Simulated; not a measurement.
## BiN (model cell, started as CsCl type), mode at q = (0, -0.5, -0.5) of 255.5i cm⁻¹, pattern of space group no. 10: energy from the parent against largest atomic shift, fitted and tested on a withheld row

System: BiN (model cell, started as CsCl type), mode at q = (0, -0.5, -0.5) of 255.5i cm⁻¹, pattern of space group no. 10, 2 Bi and 2 N in the cell. Cell as run: a = 3.138, b = 4.437, c = 4.437 Å, angles 90.0, 90.0, 90.0°, 4 atoms. From the study “What BiN (model cell, started as CsCl type) distorts into”.

Method: DFT PBEsol, scalar-relativistic, plane waves, PAW. Settings shared by all rows: cutoff 420 eV, Methfessel-Paxton occupations, smearing width 0.2 eV. Each path keeps the symmetry of its pattern, so a lower phase may lie along a pattern not tried. The volume moved by more than a tenth on the k mesh of the start, so the energy gain is rough. Spin-orbit coupling is left out, which can matter for the heavy elements here. A phonon run warned that its eigensolver left some bands unconverged in a pass. The starting cell was built on a prototype and not taken from a measurement, so the phase need not exist.

The table, with one value held back:

```csv
largest atomic shift (Å),energy from the parent (meV/atom)
0,0.00
0.04,-1.75
0.08,-6.12
0.14,-15.14
0.22,-24.03
0.32,?
0.45,47.82
```

Choose a law, fit it, and give the withheld energy from the parent (largest atomic shift = 0.32 Å).

**Law.** Measured from the parent, where it is zero, the energy is expanded in even powers of the amplitude, as for a mode whose two signs are alike. In symbols, E = c2 u² + c4 u⁴ + c6 u⁶, with energy from the parent in meV/atom.

**Fit.** Least squares on 5 rows gives c2 = -998.126, c4 = 11717 and c6 = -27761.8.

```csv
largest atomic shift (Å),computed,fit,computed − fit
0.04,-1.75,-1.567,-0.183
0.08,-6.12,-5.915,-0.205
0.14,-15.14,-15.271,0.131
0.22,-24.03,-24.009,-0.021
0.45,47.82,47.822,-0.002
```

The quadratic term is negative, so the parent is unstable along this mode; the fit's minimum lies at u = 0.229 Å, 24.1 meV/atom down.

**Prediction.** At largest atomic shift = 0.32 Å the law predicts -9.155 meV/atom. The computed value is -14.97 meV/atom, 5.815 below the prediction (63.5 % of it). The row lies between fitted rows, so this is an interpolation. The miss is 43 times the rms residual of the fit, 0.136.

So the prediction fails: the law follows the fitted rows but not this one.

Wall times in the study that this comes from, which may hold more runs than are used here (PBEsol, BiN, cutoff 420 eV), all on 4 threads of Arm Neoverse V2, shared host:

| run | atoms | k-mesh | q-mesh | runs | wall time |
| --- | --- | --- | --- | --- | --- |
| SCF | 2 | 6×6×6 | – | 1 | 0.32 s |
| cell relaxation | 2 | 6×6×6 | – | 1 | 1.3 s |
| cell relaxation | 2 | 12×12×12 | – | 2 | 2.7 to 2.8 s each |
| DFPT phonons | 2 | 12×12×12 | – | 1 | 6 s |
| DFPT phonons | 2 | 12×12×12 | 4×4×4 | 1 | 2.8 min |
| SCF | 4 | 12×8×8 | – | 25 | 1.9 to 19 s each |
| cell relaxation | 4 | 12×8×8 | – | 2 | 37 s to 3.5 min each |
| cell relaxation | 4 | 6×12×10 | – | 1 | 43 s |
| DFPT phonons | 4 | 6×12×10 | – | 1 | 61 s |
| cell relaxation | 4 | 8×8×12 | – | 1 | 7.1 s |
| DFPT phonons | 4 | 8×8×12 | – | 1 | 68 s |

[Logs are printed without paths, hosts, clocks, repeated set-up lines and the standing remarks that a program may print on its own settings, such as how far it seeks lower states.]

[Hosts, paths, dates, database ids (printed as entryN), source tags and the programs' standing remarks are cut or masked in the printed files.]
